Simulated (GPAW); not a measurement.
# BeS (honeycomb monolayer): G0W0 with GPAW, start to end

How does a plane-wave GW calculation on BeS (honeycomb monolayer) run from the first input to the gap?

Method: LDA and many-body steps on it, plane waves, in GPAW 26.7.0.

Most raw output is cut from this account.

### 1. The starting structure

The cell holds 2 atoms: 1 Be and 1 S. Cell: a = 3.128 Å, b = 3.128 Å, c = 11.400 Å, α = 90.0°, β = 90.0°, γ = 120.0°. Vacuum lies along c.

The start is a generated structure, not a measured one.

### 2. Relaxation

This step: GPAW 26.7.0; DFT, LDA, plane waves, PAW.

A relaxation at this level of theory: leftover forces would pass straight into the levels.

run.py reads:

```python
import json
import numpy as np
from gpaw.mpi import world
from ase import Atoms
from ase.constraints import FixSymmetry
from ase.filters import FrechetCellFilter
from ase.optimize import BFGS
from gpaw import GPAW, PW, FermiDirac

atoms = Atoms(['Be', 'S'],
    cell=[[3.1275315634, 0.0000000000, 0.0000000000],
      [-1.5637657817, 2.7085217850, 0.0000000000],
      [0.0000000000, 0.0000000000, 11.4000000000]],
    scaled_positions=[[0.3333333333, 0.6666666667, 0.4824561404],
      [0.6666666667, 0.3333333333, 0.5175438596]],
    pbc=(True, True, False))
atoms.set_constraint(FixSymmetry(atoms))
atoms.calc = GPAW(mode=PW(700),
    xc='LDA',
    kpts={'size': (9, 9, 1), 'gamma': True},
    occupations=FermiDirac(0.02),
    convergence={'density': 1e-5},
    txt='relax.txt')
steps = []
opt = BFGS(FrechetCellFilter(atoms, mask=[1, 1, 0, 0, 0, 1]), logfile='bfgs.log')
opt.attach(lambda: steps.append([atoms.get_potential_energy(), atoms.cell[:], atoms.positions.copy(), atoms.get_forces()]))
converged = opt.run(fmax=0.03, steps=50)
res = {'converged': bool(converged), 'steps': steps, 'cell': atoms.cell[:], 'frac': atoms.get_scaled_positions()}

if world.rank == 0:
    with open('result.json', 'w') as f:
        json.dump(res, f, default=lambda x: x.tolist())
```

On the command line:

```bash
$ mpirun -n 4 gpaw python run.py
```

Wall time 28 s (4 MPI ranks of Arm Neoverse V1, shared host); peak memory 0.9 GiB.

Step by step:

```csv
step,energy less that of the first step (eV),largest force (eV/Å)
1,0.0000,0.1692
2,-0.2339,0.1677
3,-0.4555,0.6128
4,-0.4766,0.6291
5,-0.5001,0.5607
6,-0.5287,0.3983
7,-0.5583,0.1943
8,-0.5760,0.0491
9,-0.5783,0.0070
```

The atoms that moved most (Å):

```csv
atom,dx,dy,dz,length
Be1,0.000,0.000,0.197,0.197
S2,0.000,0.000,-0.197,0.197
```

Final coordinates:

```
Be S
1.0
     3.41791    0.00000    0.00000
    -1.70895    2.95999    0.00000
     0.00000    0.00000   11.40000
Be S
1 1
Cartesian
  0.0000 1.9733 5.6973
  1.7090 0.9867 5.7027
```

### 3. Ground state

The ground-state density comes first.

run.py reads:

```python
import json
import numpy as np
from gpaw.mpi import world
from ase import Atoms
from gpaw import GPAW, PW, FermiDirac

atoms = Atoms(['Be', 'S'],
    cell=[[3.4179054806, 0.0000000000, 0.0000000000],
      [-1.7089527403, 2.9599929739, 0.0000000000],
      [0.0000000000, 0.0000000000, 11.4000000000]],
    scaled_positions=[[0.3333333333, 0.6666666667, 0.4997631494],
      [0.6666666667, 0.3333333333, 0.5002354137]],
    pbc=(True, True, False))
calc = GPAW(mode=PW(600),
    xc='LDA',
    kpts={'size': (12, 12, 1), 'gamma': True},
    occupations=FermiDirac(0.001),
    nbands=-7,
    convergence={'density': 1e-6, 'bands': -3},
    maxiter=100,
    txt='gs.txt')
atoms.calc = calc
res = {'energy': atoms.get_potential_energy()}
kpts = calc.get_ibz_k_points()
res['kpts'] = kpts
res['eigenvalues'] = [calc.get_eigenvalues(kpt=k) for k in range(len(kpts))]
res['n_electrons'] = calc.get_number_of_electrons()
calc.write('gs.gpw')

if world.rank == 0:
    with open('result.json', 'w') as f:
        json.dump(res, f, default=lambda x: x.tolist())
```

On the command line:

```bash
$ mpirun -n 4 gpaw python run.py
```

It took 6 s on 4 MPI ranks; peak memory 0.68 GiB; 24 s of CPU time.

This step gave:

```yaml
total_energy: -10.44 eV
gap: 4.290 eV
k_of_the_valence_top: 0.3333, 0.3333, 0
k_of_the_conduction_bottom: 0.5, 0.5, 0
least_direct_gap: 4.437 eV
```

The gap is indirect, with the least direct gap 0.15 eV higher.

### 4. Bands along the symmetry lines

The cheap functional maps the bands first; the places of the edges decide which points the dearer methods must see.

run.py reads:

```python
import json
import numpy as np
from gpaw.mpi import world
from gpaw import GPAW

path = [[0.000000, 0.000000, 0.000000],
    [0.062500, 0.000000, 0.000000],
    [0.125000, 0.000000, 0.000000],
    [0.187500, 0.000000, 0.000000],
    [0.250000, 0.000000, 0.000000],
    [0.312500, 0.000000, 0.000000],
    [0.375000, 0.000000, 0.000000],
    [0.437500, 0.000000, 0.000000],
    [0.500000, 0.000000, 0.000000],
    [0.479167, 0.041667, 0.000000],
    [0.458333, 0.083333, 0.000000],
    [0.437500, 0.125000, 0.000000],
    [0.416667, 0.166667, 0.000000],
    [0.395833, 0.208333, 0.000000],
    [0.375000, 0.250000, 0.000000],
    [0.354167, 0.291667, 0.000000],
    [0.333333, 0.333333, 0.000000],
    [0.291667, 0.291667, 0.000000],
    [0.250000, 0.250000, 0.000000],
    [0.208333, 0.208333, 0.000000],
    [0.166667, 0.166667, 0.000000],
    [0.125000, 0.125000, 0.000000],
    [0.083333, 0.083333, 0.000000],
    [0.041667, 0.041667, 0.000000],
    [0.000000, 0.000000, 0.000000]]
calc = GPAW('gs.gpw').fixed_density(kpts=path,
    symmetry='off',
    nbands=14,
    convergence={'bands': 10},
    txt='bands.txt')
res = {}
kpts = calc.get_ibz_k_points()
res['kpts'] = kpts
res['eigenvalues'] = [calc.get_eigenvalues(kpt=k) for k in range(len(kpts))]
res['n_electrons'] = calc.get_number_of_electrons()

if world.rank == 0:
    with open('result.json', 'w') as f:
        json.dump(res, f, default=lambda x: x.tolist())
```

On the command line:

```bash
$ mpirun -n 4 gpaw python run.py
```

Wall time 7.3 s (4 MPI ranks); peak memory 0.74 GiB; 29 s of CPU time.

Numbers from this step:

```
gap                        : 4.290 eV
k of the valence top       : 0.3333, 0.3333, 0
k of the conduction bottom : 0.5, 0, 0
least direct gap           : 4.437 eV
```

The gap is 4.290 eV, as in the run before at this level.

Electronic bands along the path, in eV, zero at the top of the highest filled band; v1 is the highest filled band, c1 the lowest empty one:

```csv
point,v4,v3,v2,v1,c1,c2,c3,c4
Γ,-12.23,-2.21,-0.53,-0.53,4.94,6.51,6.51,6.73
halfway,-11.76,-2.80,-1.47,-1.38,5.59,6.43,6.53,8.37
M,-11.14,-4.61,-2.01,-0.32,4.29,5.42,9.20,9.60
halfway,-11.06,-4.43,-2.77,-0.19,4.39,6.89,8.94,9.45
K,-10.97,-4.00,-3.72,0.00,4.44,7.92,9.52,9.64
halfway,-11.62,-3.06,-1.90,-1.25,6.12,6.44,6.93,8.11
Γ,-12.23,-2.21,-0.53,-0.53,4.94,6.51,6.51,6.73
```

### 5. Empty states on the mesh, 12×12×1 mesh, 271 bands

The sums over transitions need many empty states on a uniform mesh; this step solves for them.

run.py reads:

```python
import json
import numpy as np
from gpaw.mpi import world
from gpaw import GPAW

calc = GPAW('gs.gpw').fixed_density(kpts={'size': (12, 12, 1), 'gamma': True},
    nbands=316,
    convergence={'bands': 271},
    txt='nscf.txt')
calc.write('full.gpw', mode='all')
res = {}
kpts = calc.get_ibz_k_points()
res['kpts'] = kpts
res['eigenvalues'] = [calc.get_eigenvalues(kpt=k) for k in range(len(kpts))]
res['n_electrons'] = calc.get_number_of_electrons()

if world.rank == 0:
    with open('result.json', 'w') as f:
        json.dump(res, f, default=lambda x: x.tolist())
```

On the command line:

```bash
$ mpirun -n 4 gpaw python run.py
```

It took 4.3 min on 4 MPI ranks; peak memory 1.4 GiB; 17 min of CPU time.

Numbers from this step:

```
gap                                                           : 4.290 eV
k of the valence top                                          : 0.3333, 0.3333, 0
k of the conduction bottom                                    : 0.5, 0.5, 0
least direct gap                                              : 4.437 eV
k points computed                                             : 19
lowest point of the top converged band, above the valence top : 101.6353 eV
```

On this mesh the gap is 4.290 eV.

### 6. Screening and self-energy, 12×12×1 mesh, 121 bands, screening to 60 eV

G0W0 replaces the xc potential by the self-energy, built once from these orbitals. Only a window of levels is corrected, while the sums run over the empty bands that the input names.

This step: G0W0 on LDA, plane waves, PAW.

run.py reads:

```python
import json
import numpy as np
from gpaw.mpi import world
from gpaw.response.g0w0 import G0W0

gw = G0W0('full.gpw',
    filename='gw',
    kpts=[0, 9, 18],
    bands=(2, 6),
    ecut=60,
    nbands=121,
    truncation='2D',
    integrate_gamma='sphere',
    q0_correction=True,
    frequencies={'type': 'nonlinear', 'domega0': 0.15, 'omega2': 15.0},
    eta=0.1,
    nblocksmax=True)
gw.calculate()
res = {mode: {k: v for k, v in r.items() if k != 'sigma_eskwn'}
       for mode, r in gw.all_results.items()}

if world.rank == 0:
    with open('result.json', 'w') as f:
        json.dump(res, f, default=lambda x: x.tolist())
```

On the command line:

```bash
$ mpirun -n 4 gpaw python run.py
```

The job ended after 3.7 min (4 MPI ranks; peak memory 1.7 GiB; 15 min of CPU time).

Numbers from this step:

```yaml
g0w0_gap_on_the_points_computed: 7.018 eV
least_direct_g0w0_gap_on_the_computed_points: 7.200 eV
z_at_the_valence_top: 0.7862
z_at_the_conduction_bottom: 0.8206
starting_gap_on_the_mesh: 4.290 eV
k_of_the_valence_top: 0.3333, 0.3333, 0
k_of_the_conduction_bottom: 0.5, 0.5, 0
```

The gap on the mesh goes from 4.29 eV to 7.02 eV, a correction of +2.73 eV.

Limits: finite bands, cutoff and mesh. v1 is the top filled band, c1 the lowest empty one. Levels before and after the correction, in eV, zero at the valence-band top of each column:

```csv
,conduction bottom,valence top
Kohn-Sham,4.29,0.00
G0W0,7.02,0.00
```

```csv
,level,energy (eV)
Kohn-Sham,(0.333 0.333 0) v2,-3.716
Kohn-Sham,(0.333 0.333 0) v1,0.000
Kohn-Sham,(0.333 0.333 0) c1,4.437
Kohn-Sham,(0.333 0.333 0) c2,7.918
Kohn-Sham,(0.5 0.5 0) v2,-2.005
Kohn-Sham,(0.5 0.5 0) v1,-0.325
Kohn-Sham,(0.5 0.5 0) c1,4.290
Kohn-Sham,(0.5 0.5 0) c2,5.420
G0W0,(0.333 0.333 0) v2,-3.993
G0W0,(0.333 0.333 0) v1,0.000
G0W0,(0.333 0.333 0) c1,7.200
G0W0,(0.333 0.333 0) c2,10.534
G0W0,(0.5 0.5 0) v2,-1.983
G0W0,(0.5 0.5 0) v1,-0.366
G0W0,(0.5 0.5 0) c1,7.018
G0W0,(0.5 0.5 0) c2,8.367
```

### 7. Where the time went

Times are wall times on 4 MPI ranks of Arm Neoverse V1, shared host, good to a factor of about two.

```csv
step,time,share,memory (GiB)
relaxation,28 s,5 %,0.9
ground state,6 s,1 %,0.68
bands along the symmetry lines,7.3 s,1 %,0.74
empty states on the mesh,4.3 min,49 %,1.4
screening and self-energy,3.7 min,43 %,1.7
```

### 8. Results

| Quantity | Value |
| --- | --- |
| LDA gap | 4.29 eV, indirect |
| G0W0 gap on the mesh | 7.02 eV |
| GW settings | 12×12×1 mesh, 121 bands, screening to 60 eV, full frequency, Hilbert transform |
| known limits | not at the basis limit |

In words: G0W0 moves the gap on the mesh from 4.29 eV to 7.02 eV (+2.73 eV), with Z of 0.79 and 0.82 at the edges. Only 3 of the mesh's irreducible points were corrected, so a valley elsewhere could overtake. Bands and cutoff are finite, so the gap is not at the basis limit. The miss can reach some tenths of an eV and take either sign; the mesh is an error of its own. These stock PAW sets were not made for GW. In the G0W0 run levels were corrected at 3 k points alone, so a gap called «on the mesh» is the least over those, and an edge elsewhere would be missed.

[Paths, hosts, dates, memory and timing lines, banners, echoed tables and standing remarks are left out of the program output.]

[Logs are printed without paths, hosts, clocks, repeated set-up lines and the standing remarks that a program may print on its own settings, such as how far it seeks lower states.]

[Runs of the session that timed out or met a known fault of the program may be left out.]

[Hosts, paths, dates, database ids (printed as entryN), source tags and the programs' standing remarks are cut or masked in the printed files.]
